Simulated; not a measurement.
# What other settings do to the phonons of GeSe2 (model cell, started as fluorite)

Wanted: the effect of changed and faulty phonon settings on GeSe2 (model cell, started as fluorite).

Calculated with an electronic-structure code; DFT PBE, scalar-relativistic, plane waves, PAW; PAW set soft_1.

The structure was built from a prototype and need not be the compound's stable phase.

## Step 1: Starting point

The structure is cubic, space group Fm-3m (No. 225). The conventional cell has a = 6.599 Å, b = 6.599 Å, c = 6.599 Å, α = 90.00°, β = 90.00°, γ = 90.00°. Nearest to Ge lie 8 Se at 2.86 Å. Nearest to Se lie 4 Ge at 2.86 Å. Farther neighbours and most contacts between anions are not listed.

## Step 2: Linear response at the zone centre

The cell comes from relaxations at this level that are not shown. The zone centre comes first: it holds the modes that light can see, as far as symmetry allows. No field response is asked, since the mesh shows no gap.

input.yaml reads:

```yaml
crystal:
  lattice:
    - [0.0, 3.2996480438, 3.2996480438]
    - [3.2996480438, 0.0, 3.2996480438]
    - [3.2996480438, 3.2996480438, 0.0]
  atoms:
    - { symbol: Ge, position: [0.0, 0.0, 0.0] }
    - { symbol: Se, position: [0.25, 0.25, 0.25] }
    - { symbol: Se, position: [0.75, 0.75, 0.75] }
kpoints:
  mp_grid: { grid: [12, 12, 12] }
hamiltonian:
  xc: pbe
  pseudopotentials: { kind: paw, paw: { folder: soft_1 } }
scf:
  occupations: { method: methfessel_paxton, width: 0.2 }
output:
  eigenvalues: true
phonons:
  method: dfpt
```

Run with:

```sh
$ dft run input.yaml --threads 4 --pin off --max-ram 10240MiB --backend cpu --events-out ev --progress --plain --runs-dir out
```

Numbers of over 12 decimals in the logs are rounded to 6 here.

What it wrote:

```text
zone centre: on kpoints.mp_grid the ground state, and the responses unless they are solved on pairs of k-points, stand on 163 of the mesh's 1728 k-points, reduced under 8 symmetry operations, with k and −k counted as one. Each operation leaves every solved displacement unchanged or reverses it
Engine: dft, aarch64-unknown-linux-gnu
Pseudopotentials: kind: paw
Pseudopotential: Ge, paw, valence charge 14, recommended cutoff 420 eV (normal), soft_1/Ge.paw
Pseudopotential: Se, paw, valence charge 16, recommended cutoff 420 eV (normal), soft_1/Se.paw
Functional definition: PBE
  parameter kappa = 0.804
  parameter beta = 0.066725
  exchange = pbe_x(kappa = kappa, mu = beta*pi^2/3)
  correlation = pbe_c(beta = beta)
Crystal: 3 atoms, lattice volume = 71.851 Å³
Basis set: ecut = 420 eV, 1411 PW (Γ), exchange–correlation on 64×64×64 points (8 copies of the dense FFT grid, shifted against one another)
Bands: 28, of which v1, the nominal top of the filled ones, is band 23 counted from 1 (22 counted from 0)
Symmetry: 48 space group operations
k-points: 163 of 1728 (irreducible under 8 space group operations, time reversal used)
Non-local potential: Ge, projectors of the file, l = 0: 2, l = 1: 2, l = 2: 3, l = 3: 1
Non-local potential: Se, projectors of the file, l = 0: 2, l = 1: 2, l = 2: 3, l = 3: 1
PAW form: soft (Blöchl's): semilocal exchange-correlation on the pseudo side does not see the compensation charge
PAW one-centre angular grid: Ge, 590 points (default); XC on 64 Gauss nodes
PAW one-centre angular grid: Se, 590 points (default); XC on 64 Gauss nodes
Initial density: superposition of atomic densities (chi_scale 0.1, normalization cell, long waves kept (reshape's long-wave potential 0.00 eV rms))
Initial wavefunctions: pseudopotential atomic-orbital guess
Functional: x = pbe(κ = 0.804, μ = 0.219515), c = pbe(β = 0.066725)
SCF iter   1: F=—  HF=-15232.720894 eV  |F-HF|=—  |Δ(HF+E_count)|=         —  Δρ=2.99e-2  dr2=1.06e0  ethr=3.10e-3  ⟨swp⟩=5.5  Hψ=17761  notcnv=0
preconditioner: auto → LDOS  [metal: Δε(μ)=0.013 eV  Ē_g=9.155 eV  σ=0.200 eV  W_gap=0.05  n_scr=14 (ndim 8)  ℏωp=17.5 eV  f_vac=0.063  D(μ)=2.56/eV (n_scr^D=14)  β→1.0]
SCF iter   2: F=—  HF=-15232.409625 eV  |F-HF|=—  |Δ(HF+E_count)|=   3.11e-1  S|Δr|=    0.00e0  Δρ=1.20e-2  dr2=6.63e-2  ethr=2.31e-3  ⟨swp⟩=3.0  Hψ=9249  notcnv=0  defer=18
SCF iter   3: F=—  HF=-15232.384787 eV  |F-HF|=—  |Δ(HF+E_count)|=   2.48e-2  S|Δr|=    0.00e0  Δρ=3.54e-3  dr2=1.33e-2  ethr=1.44e-4  ⟨swp⟩=2.0  Hψ=9058  notcnv=0  defer=18
SCF iter   4: F=—  HF=-15232.371070 eV  |F-HF|=—  |Δ(HF+E_count)|=   1.37e-2  S|Δr|=    0.00e0  Δρ=1.21e-3  dr2=1.83e-3  ethr=2.90e-5  ⟨swp⟩=2.0  Hψ=7217  notcnv=0  defer=18
SCF iter   5: F=—  HF=-15232.369887 eV  |F-HF|=—  |Δ(HF+E_count)|=   1.18e-3  S|Δr|=    0.00e0  Δρ=2.15e-4  dr2=4.05e-5  ethr=3.98e-6  ⟨swp⟩=2.0  Hψ=8391  notcnv=0  defer=18
SCF iter   6: F=—  HF=-15232.369851 eV  |F-HF|=—  |Δ(HF+E_count)|=   3.64e-5  S|Δr|=    0.00e0  Δρ=5.82e-5  dr2=3.28e-6  ethr=8.81e-8  ⟨swp⟩=2.0  Hψ=8538  notcnv=0  defer=9
SCF iter   7: F=—  HF=-15232.369853 eV  |F-HF|=—  |Δ(HF+E_count)|=   2.44e-6  S|Δr|=    0.00e0  Δρ=1.01e-5  dr2=1.18e-7  ethr=7.13e-9  ⟨swp⟩=2.0  Hψ=5879  notcnv=0  defer=9
SCF iter   8: F=—  HF=-15232.369853 eV  |F-HF|=—  |Δ(HF+E_count)|=   8.28e-8  S|Δr|=    0.00e0  Δρ=2.05e-6  dr2=4.80e-9  ethr=2.57e-10  ⟨swp⟩=2.0  Hψ=5890  notcnv=0  defer=9
SCF iter   9: F=—  HF=-15232.369853 eV  |F-HF|=—  |Δ(HF+E_count)|=  9.75e-10  S|Δr|=    0.00e0  Δρ=1.60e-7  dr2=1.36e-11  ethr=1.04e-11  ⟨swp⟩=2.0  Hψ=6124  notcnv=0  defer=9
SCF iter  10: F=-15232.369853 eV  HF=-15232.369853 eV  |F-HF|=3.64e-12  |Δ(HF+E_count)|=  7.28e-12  S|Δr|=    0.00e0  Δρ=2.38e-8  dr2=5.81e-13  ethr=1.00e-12  ⟨swp⟩=5.3  Hψ=20449  notcnv=0
SCF 1 converged in 10 iterations: F = -15232.369853 eV  dr2 = 5.81e-13
  greatest PAW one-centre occupation: 1.000 electrons in one spin orbital (limit 2), on the Se atom at site 2 (counted from 0), in its partial waves of l = 2
DFPT response loops at Γ: preconditioner auto → Kerker (q_TF=auto, 2.533 Å⁻¹) (partly filled bands, converged f_vac=0.083); β = 1.00, the filter's whole step (`scf.mixing.beta` (0.50) is not read by the response loops under this deck's `scf.mixing.preconditioner`; to damp them name `kerker` or `kerker_dos`, under which they read `scf.mixing.beta`, and type it under 1.00, their step now; both keys bind the ground state too); Broyden in place of MSR1
SCF converged after 10 iterations
Stability not checked: this state was not tested for a lower state beside it, because cold or Methfessel-Paxton smearing, or corrected tetrahedra, fill the levels in a way that the test cannot read (fill_not_monotonic; see scf.lower_state_search)
Free energy (F): -15232.369853 eV
Harris-Foulkes:  -15232.369853 eV  (|F-HF|=3.64e-12)
Internal energy: -15232.369145 eV  (E = F + TS)
E sigma→0 (E₀):  -15232.369676 eV
Entropy (-TS):   -0.000708 eV (-0.236 meV/atom)
Fermi energy:    7.767938 eV
--- Per-component energies (eV) ---
  E_band       = -931.555439
  E_kinetic    = 309.244427
  E_local      = -7364.338615  (includes V_loc(G=0)·N_el)
  E_nonlocal   = -494.958803
  E_hartree    = 3759.938877
  E_xc         = -240.625167
  E_vxc        = -243.868218  (∫ρ·V_xc dr)
  E_paw        = -6267.522310  (= ΣΔE_a)
  E_vpaw       = -657.511213  (= ΣTr[D̂ρ^β])
  E_aug_tail   = -0.000727  (compensation charges beyond the density's cutoff)
  E_ewald      = -4934.106826
  E_smearing   = -0.000708  (= −TS)
  E_closure    = 0.000000  (closes the sum)
  Σ components = -15232.369853   (vs F -15232.369853, Δ=0.00e0)
--- Band table (eV; the first three rows and the last of 163) ---
  k-point 0: bands = [... 19 lower, 4.8226, 4.8226, 6.3121, 6.3121, 6.3121, 9.7973, 9.7973, 9.7973, ... 1 higher]
  k-point 1: bands = [... 19 lower, 4.7887, 4.7887, 6.2915, 6.2915, 6.7565, 9.8042, 9.8494, 9.8494, ... 1 higher]
  k-point 2: bands = [... 19 lower, 4.7087, 4.7087, 6.2113, 6.2113, 7.5253, 9.9898, 10.0444, 10.0444, ... 1 higher]
  k-point 162: bands = [... 19 lower, 4.9553, 4.9553, 6.9502, 8.5050, 8.6891, 10.8813, 12.1042, 12.1042, ... 1 higher]
--- Phonons (Γ-DFPT): 2 representative perturbations + reference, on 163 of 1728 k-points (Σ response iterations 6) ---
  k mesh reduced under 8 symmetry operations, with k and −k counted as one. Each operation leaves every solved displacement unchanged or reverses it
  ASR residual: 4.858e-5 → 0.000e0 eV/Å²; symmetrization residual: 1.029e-6 eV/Å²
  ASR residual per site (eV/Å²): 4.86e-5 8.54e-6 8.54e-6
  Γ frequencies (cm⁻¹): 0.00 0.00 0.00 68.61 68.61 68.61 88.32 88.32 88.32
  non-analytic LO–TO correction: not included (Born effective charges unavailable; polar crystals: no LO–TO splitting at Γ)
```

The job ended after 28 s (4 threads of Arm Neoverse V2, shared host; peak memory 1.2 GiB; 1.8 min of CPU time).

Numbers from this step:

* volume per atom: 23.95 Å³
* gap on the k-mesh: 0 eV
* sum-rule residual before enforcement: 4.86e-5 eV/Å²
* point group: m-3m
* highest optical mode at the zone centre (no LO-TO term): 88.32 cm⁻¹
* lowest optical zone-centre mode: 68.61 cm⁻¹

Patterns of degenerate modes are one choice out of their space. Modes at Γ, with each element's share of the kinetic energy:

| mode | frequency (cm⁻¹) | symmetry | Ge % | Se % |
| --- | --- | --- | --- | --- |
| 1 | 0.0 | acoustic | 31 | 69 |
| 2 | 0.0 | acoustic | 31 | 69 |
| 3 | 0.0 | acoustic | 31 | 69 |
| 4 | 68.6 | T1u | 68 | 32 |
| 5 | 68.6 | T1u | 68 | 32 |
| 6 | 68.6 | T1u | 68 | 32 |
| 7 | 88.3 | T2g | 0 | 100 |
| 8 | 88.3 | T2g | 0 | 100 |
| 9 | 88.3 | T2g | 0 | 100 |

Displacements in mode 4 (68.6 cm⁻¹), the largest set to 1:
```
Ge1  0.00  0.00  1.00
Se2  0.00  0.00 -0.46
Se3  0.00  0.00 -0.46
```

Displacements in mode 9 (88.3 cm⁻¹), the largest set to 1:
```
Ge1  0.00  0.00  0.00
Se2  0.00  0.06  1.00
Se3  0.00 -0.06 -1.00
```

Before it was imposed, the acoustic sum rule was missed by 4.9e-5 eV/Å². Small misses are needed for a sound result but don't prove that mesh and cutoff are converged. The lowest optical mode is real, 68.6 cm⁻¹.

## Step 3: Phonons on a q mesh

Stability and thermal properties need the whole zone. Linear response on a 4×4×4 q mesh gives force constants as far as a supercell of that size would.

input.yaml: that of step 2 with these lines changed.

```diff
@@ -20 +20,8 @@
   method: dfpt
+  qmesh: [4, 4, 4]
+  temperatures: { t_max: 1000, t_step: 50 }
+  qpath:
+    path:
+      - [[0.0, 0.0, 0.0], [0.5, 0.0, 0.5], [0.625, 0.25, 0.625]]
+      - [[0.375, 0.375, 0.75], [0.0, 0.0, 0.0], [0.5, 0.5, 0.5], [0.5, 0.25, 0.75], [0.5, 0.0, 0.5]]
+    npoints: 10
```

What it wrote:

```text
Warning: phonons: the dynamical matrix that this run interpolates holds no multipole term above the dipole-dipole one, and a site of this crystal is no centre of inversion, so its interpolated transverse optical and acoustic branches and sound speeds can stay off near Gamma, and the density of states and the thermodynamics with them. What a run solves at a wave vector of phonons.qpoints, Gamma apart, where the deck admits one, is free of this, and under fd what a larger phonons.supercell samples
[...]
Crystal: 3 atoms, lattice volume = 71.851 Å³
Basis set: ecut = 420 eV, 1411 PW (Γ), exchange–correlation on 64×64×64 points (8 copies of the dense FFT grid, shifted against one another)
Bands: 28, of which v1, the nominal top of the filled ones, is band 23 counted from 1 (22 counted from 0)
Symmetry: 48 space group operations
k-points: 72 of 1728
[...]
SCF iter   1: F=—  HF=-15232.720992 eV  |F-HF|=—  |Δ(HF+E_count)|=         —  Δρ=2.99e-2  dr2=1.06e0  ethr=3.10e-3  ⟨swp⟩=5.6  Hψ=7886  notcnv=0
[...]
SCF iter  10: F=-15232.369853 eV  HF=-15232.369853 eV  |F-HF|=5.46e-12  |Δ(HF+E_count)|=  1.82e-11  S|Δr|=    0.00e0  Δρ=2.39e-8  dr2=5.91e-13  ethr=1.00e-12  ⟨swp⟩=5.3  Hψ=9035  notcnv=0
SCF 1 converged in 10 iterations: F = -15232.369853 eV  dr2 = 5.91e-13
[...]
iter 1 solved again at ethr=2.96e-8 eV; its pass at ethr=3.10e-3 eV (dr2=1.36e-5 eV) is discarded
SCF iter   1: F=—  HF=-15232.369851 eV  |F-HF|=—  |Δ(HF+E_count)|=         —  Δρ=2.41e-7  dr2=2.31e-11  ethr=2.96e-8  ⟨swp⟩=2.9  Hψ=12987  notcnv=0
eigensolver tolerance schedule: the retry pair's looser diagonalisation over-reported the residual by 589012.25 of it (diagonalisation noise at an unbounded share of the residual, at the tolerance the schedule requests for it); recorded, not acted on — ethr = c·dr2/N_el stays at c = 1.0e-1
[...]
SCF iter   2: F=—  HF=-15232.369853 eV  |F-HF|=—  |Δ(HF+E_count)|=   2.12e-6  S|Δr|=    0.00e0  Δρ=3.47e-7  dr2=5.08e-11  ethr=1.00e-12  ⟨swp⟩=3.0  Hψ=4878  notcnv=0
SCF iter   3: F=-15232.369853 eV  HF=-15232.369853 eV  |F-HF|=1.09e-11  |Δ(HF+E_count)|=  4.73e-11  S|Δr|=    0.00e0  Δρ=1.37e-7  dr2=6.28e-12  ethr=1.00e-12  ⟨swp⟩=2.3  Hψ=6192  notcnv=0
SCF 2 converged in 3 iterations: F = -15232.369853 eV  dr2 = 6.28e-12
phonons: the bands overlap, so this run is a metal and interpolates without the dipole-dipole term. If the crystal is really an insulator or semiconductor, its LO-TO splitting is missing
NSCF: frozen V_eff on 72 k-points
[...]
DFPT response loops at q = (0, 0, 0) (fractional): preconditioner auto → Kerker (q_TF=auto, 2.533 Å⁻¹) (partly filled bands, converged f_vac=0.083); β = 1.00, the filter's whole step (`scf.mixing.beta` (0.50) is not read by the response loops under this deck's `scf.mixing.preconditioner`; to damp them name `kerker` or `kerker_dos`, under which they read `scf.mixing.beta`, and type it under 1.00, their step now; both keys bind the ground state too); Broyden in place of MSR1
[...]
SCF converged after 10 iterations
[...]
Free energy (F): -15232.369853 eV
[...]
Internal energy: -15232.369145 eV  (E = F + TS)
E sigma→0 (E₀):  -15232.369676 eV
Entropy (-TS):   -0.000708 eV (-0.236 meV/atom)
Fermi energy:    7.767938 eV
[...]
--- Band table (eV; the first three rows and the last of 72) ---
  k-point 0: bands = [... 19 lower, 4.8226, 4.8226, 6.3121, 6.3121, 6.3121, 9.7973, 9.7973, 9.7973, ... 1 higher]
  k-point 1: bands = [... 19 lower, 4.7887, 4.7887, 6.2915, 6.2915, 6.7565, 9.8042, 9.8494, 9.8494, ... 1 higher]
  k-point 2: bands = [... 19 lower, 4.7087, 4.7087, 6.2113, 6.2113, 7.5253, 9.9898, 10.0444, 10.0444, ... 1 higher]
  k-point 71: bands = [... 19 lower, 4.9553, 4.9553, 6.9502, 8.5050, 8.6891, 10.8813, 12.1042, 12.1042, ... 1 higher]
--- Phonons (Γ-DFPT): 2 representative perturbations + reference (Σ response iterations 6) ---
  ASR residual: 4.811e-5 → 0.000e0 eV/Å²; symmetrization residual: 9.953e-7 eV/Å²
  ASR residual per site (eV/Å²): 4.81e-5 8.36e-6 8.36e-6
  Γ frequencies (cm⁻¹): 0.00 0.00 0.00 68.61 68.61 68.61 88.32 88.32 88.32
--- Phonons (arbitrary-q DFPT): 8 irreducible q on the 4×4×4 mesh ---
  q = [0.0000, 0.0000, 0.0000] (star 1, of the zone-centre solve; hermiticity 1.48e-6, symmetrization 3.80e-11): -0.00 0.00 0.00 68.61 68.61 68.61 88.32 88.32 88.32
  q = [0.0000, 0.0000, 0.2500] (star 8, 2 solved perturbations on 936 of 1728 k-point pairs; hermiticity 3.08e-6, symmetrization 1.62e-9): -52.47 -52.47 -34.68 43.67 52.31 52.31 77.57 87.04 87.04
[...]
q = [0.0000, 0.2500, 0.2500] (star 6, 4 solved perturbations in 1608 linear systems a pass and spin channel, the states on 510 of 1728 k-point pairs; hermiticity 5.76e-6, symmetrization 4.65e-8): -36.82 -27.01 -25.96 -25.96 48.67 48.67 51.64 88.97 88.97
[...]
sum rule: each row above includes the acoustic sum rule's correction from the zone centre's row sums; it moved no ω² by more than (0.42 cm⁻¹)²
  mesh force constants: q→R imaginary residual 2.50e-17; ASR residual 4.811e-5 → 0.000e0 eV/Å²; symmetrization residual 4.441e-16 eV/Å²
  interpolated dispersion: 62 rows × 9 modes
  density of states and harmonic sums: on the 16×16×16 q-mesh, interpolated from the force constants of a 4×4×4 supercell (no non-analytic term)
  largest difference from the sums on the solved wave vectors: F 9.90e-3 eV, S 1.18e-5 and C_V 2.03e-6 eV/K
  zero-point energy: 0.021435 eV/cell   skipped modes (ω ≤ 0): 522, of them read as no rigid motion or as one in doubt: 519 (3.646e0 modes/cell left out, lowest -121.12 cm⁻¹)   left out of the sums: 4.05e-1 of the cell's modes: C_V's classical limit lies that fraction below 3 k_B per atom; for a crystal, a wire or a layer, F and S can be off by more, and a phonons.interpolated_qmesh denser along its periods is the remedy for the sampling
```

Elapsed: 16 min, on 4 threads; peak memory 6.7 GiB; 63 min of CPU time.

This step gave:

```
sum-rule residual before enforcement                    : 4.81e-5 eV/Å²
lowest frequency on the path                            : -121.1 cm⁻¹
highest frequency on the path or at a solved wavevector : 104.2 cm⁻¹
lowest mode on the q mesh (acoustic modes at Γ apart)   : -121.1 cm⁻¹
```

Frequencies (cm⁻¹) solved at each irreducible wavevector; negative means imaginary. Frequencies by wavevector, by row:

| q in reciprocal lattice units | star | mode 1 | mode 2 | mode 3 | mode 4 | mode 5 | mode 6 | mode 7 | mode 8 | mode 9 |
| --- | --- | --- | --- | --- | --- | --- | --- | --- | --- | --- |
| 0 0 0 | 1 | 0 | 0 | 0 | 68.6 | 68.6 | 68.6 | 88.3 | 88.3 | 88.3 |
| 0 0 0.25 | 8 | -52.5 | -52.5 | -34.7 | 43.7 | 52.3 | 52.3 | 77.6 | 87 | 87 |
| 0 0 -0.5 | 4 | -85.6 | -53.5 | -53.5 | -50.7 | 59.4 | 59.4 | 62.5 | 62.5 | 75.9 |
| 0 0.25 0.25 | 6 | -36.8 | -27 | -26 | -26 | 48.7 | 48.7 | 51.6 | 89 | 89 |
| 0 0.25 -0.5 | 24 | -103 | -58.9 | -46.8 | 15.2 | 22 | 73 | 76.9 | 82.3 | 86.2 |
| 0 0.25 -0.25 | 12 | -75.6 | -61.2 | -46 | -35.4 | 53.6 | 60.5 | 62.9 | 69 | 87.5 |
| 0 -0.5 -0.5 | 3 | -121.1 | -37.5 | -37.5 | -10.4 | -10.4 | 59 | 67.5 | 67.5 | 99 |
| 0.25 -0.5 -0.25 | 6 | -105.4 | -54.9 | -54.9 | -35.7 | -18.6 | 52.2 | 65.5 | 65.5 | 104.2 |

Symmetry leaves 8 wavevectors to solve. The lowest mode among them, the acoustic zeros apart, lies at q = (0, -0.5, -0.5) and is imaginary, 121.1i cm⁻¹, so the energy falls along it.

(Part 1 of 2 ends here.)

[Logs are printed without paths, hosts, clocks, repeated set-up lines and the standing remarks that a program may print on its own settings, such as how far it seeks lower states.]

[Hosts, paths, dates, database ids (printed as entryN), source tags and the programs' standing remarks are cut or masked in the printed files.]
